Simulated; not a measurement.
Entries from a set of simulations; values are calculated unless marked as measured.

```
Simulated STM of Pt(100)-(3x1)-Na surface alloy
1.0
     8.31558    0.00000    0.00000
     0.00000    2.77186    0.00000
     0.00000    0.00000   23.66000
Pt Na
11 1
Direct
  0.16667 0.50000 0.35926
  0.50000 0.50000 0.35926
  0.83333 0.50000 0.35926
  0.00000 0.00000 0.44210
  0.33333 0.00000 0.44210
  0.66667 0.00000 0.44210
  0.16667 0.50000 0.52213
  0.50790 0.50000 0.52853
  0.82544 0.50000 0.52853
  0.00526 0.00000 0.60427
  0.32808 0.00000 0.60427
  0.66667 0.00000 0.62963
# method: plane-wave DFT, PBE-D3(BJ), built-in PAW; Tersoff-Hamann images (and 1 further level or step)
# program: unnamed code
# settings of one run: cutoff 420 eV, 8×22×1 k-mesh, Fermi-Dirac occupations, smearing width 0.05 eV, surface Pt(100)-(3x1)-Na surface alloy, biases (-0.1, -0.5, -1, 0.1, 0.5, 1) V, heights (2.5, 4) Å
# cost: 4 runs, 11 min in all on 4 threads of Arm Neoverse V1, shared host (the runs of this entry)
# notes: The program’s warnings: published levels not confirmed and xc potential rough in thin density. Windows of 0.1 eV or less hold few states of the mesh, so their images are sensitive to sampling. The in-plane cell was held at the value typed in, not relaxed. Spin-orbit coupling is left out, which matters for the bands of elements this heavy.
# work function: 4.02 eV
# filled states, sample bias -0.1 V, setpoint the mean density at 2.5 Å: corrugation 0.59 Å, highest 1.0 Å off the nearest upper atom (Na)
# filled states, sample bias -0.1 V, setpoint the mean density at 4 Å: corrugation 0.54 Å, highest over Na
# filled states, sample bias -0.5 V, setpoint the mean density at 2.5 Å: corrugation 0.42 Å, highest 0.9 Å off the nearest upper atom (Pt)
# filled states, sample bias -0.5 V, setpoint the mean density at 4 Å: corrugation 0.33 Å, highest over Na
# filled states, sample bias -1 V, setpoint the mean density at 2.5 Å: corrugation 0.32 Å, highest over Pt
# filled states, sample bias -1 V, setpoint the mean density at 4 Å: corrugation 0.23 Å, highest 1.1 Å off the nearest upper atom (Na)
# empty states, sample bias +0.1 V, setpoint the mean density at 2.5 Å: corrugation 0.37 Å, highest 0.7 Å off the nearest upper atom (Pt)
# empty states, sample bias +0.1 V, setpoint the mean density at 4 Å: corrugation 0.19 Å, highest 0.9 Å off the nearest upper atom (Pt)
# empty states, sample bias +0.5 V, setpoint the mean density at 2.5 Å: corrugation 0.38 Å, highest 1.0 Å off the nearest upper atom (Pt)
# empty states, sample bias +0.5 V, setpoint the mean density at 4 Å: corrugation 0.27 Å, highest over Na
# empty states, sample bias +1 V, setpoint the mean density at 2.5 Å: corrugation 0.58 Å, highest over Na
# empty states, sample bias +1 V, setpoint the mean density at 4 Å: corrugation 0.51 Å, highest over Na
```

[Logs are printed without paths, hosts, clocks, repeated set-up lines and the standing remarks that a program may print on its own settings, such as how far it seeks lower states.]

[Hosts, paths, dates, database ids (printed as entryN), source tags and the programs' standing remarks are cut or masked in the printed files.]
